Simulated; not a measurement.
Entries from a set of simulations; values are calculated unless marked as measured.

## Simulated STM of Pd(110)-(3x1)-Li, hollow site

The cell holds 16 atoms: 15 Pd and 1 Li. Its edges and angles: a = 3.890 Å, b = 8.252 Å, c = 23.820 Å, α = 90.0°, β = 90.0°, γ = 90.0°. Vacuum lies along c.

```
method                                                                : plane-wave DFT, PBEsol, built-in PAW; Tersoff-Hamann images (and 1 further level or step)
program                                                               : unnamed code
settings of one run                                                   : cutoff 420 eV, 16×8×1 k-mesh, Fermi-Dirac occupations, smearing width 0.05 eV, surface Pd(110)-(3x1)-Li, hollow site, biases (-0.2, -0.7, -1.5, 0.2, 0.7, 1.5) V, heights (3.5) Å, PAW set soft 2
cost                                                                  : 4 runs, 11 min in all on 4 threads of Arm Neoverse V1, shared host (the runs of this entry)
notes                                                                 : The program’s warnings: xc potential rough in thin density. The in-plane cell was held at the value typed in, not relaxed. Spin-orbit coupling is left out, which matters for the bands of elements this heavy.
work function                                                         : 3.57 eV
filled states, sample bias -0.2 V, setpoint the mean density at 3.5 Å : corrugation 1.1 Å, highest 1.4 Å off the nearest upper atom (Pd)
filled states, sample bias -0.7 V, setpoint the mean density at 3.5 Å : corrugation 0.91 Å, highest 1.4 Å off the nearest upper atom (Pd)
filled states, sample bias -1.5 V, setpoint the mean density at 3.5 Å : corrugation 0.77 Å, highest 1.4 Å off the nearest upper atom (Pd)
empty states, sample bias +0.2 V, setpoint the mean density at 3.5 Å  : corrugation 0.84 Å, highest 1.4 Å off the nearest upper atom (Pd)
empty states, sample bias +0.7 V, setpoint the mean density at 3.5 Å  : corrugation 0.93 Å, highest 1.4 Å off the nearest upper atom (Pd)
empty states, sample bias +1.5 V, setpoint the mean density at 3.5 Å  : corrugation 0.85 Å, highest 1.4 Å off the nearest upper atom (Pd)
```

The bright spots lie over a site between the upper atoms in the filled states and over a site between the upper atoms in the empty states, with corrugations from 0.77 to 1.1 Å. Between 3 and 5 Å the density falls as exp(−2κz) with κ from 0.94 to 1.11 Å⁻¹, so the current drops by a factor of 6.5 to 9.3 per ångström.

[Logs are printed without paths, hosts, clocks, repeated set-up lines and the standing remarks that a program may print on its own settings, such as how far it seeks lower states.]

[Hosts, paths, dates, database ids (printed as entryN), source tags and the programs' standing remarks are cut or masked in the printed files.]
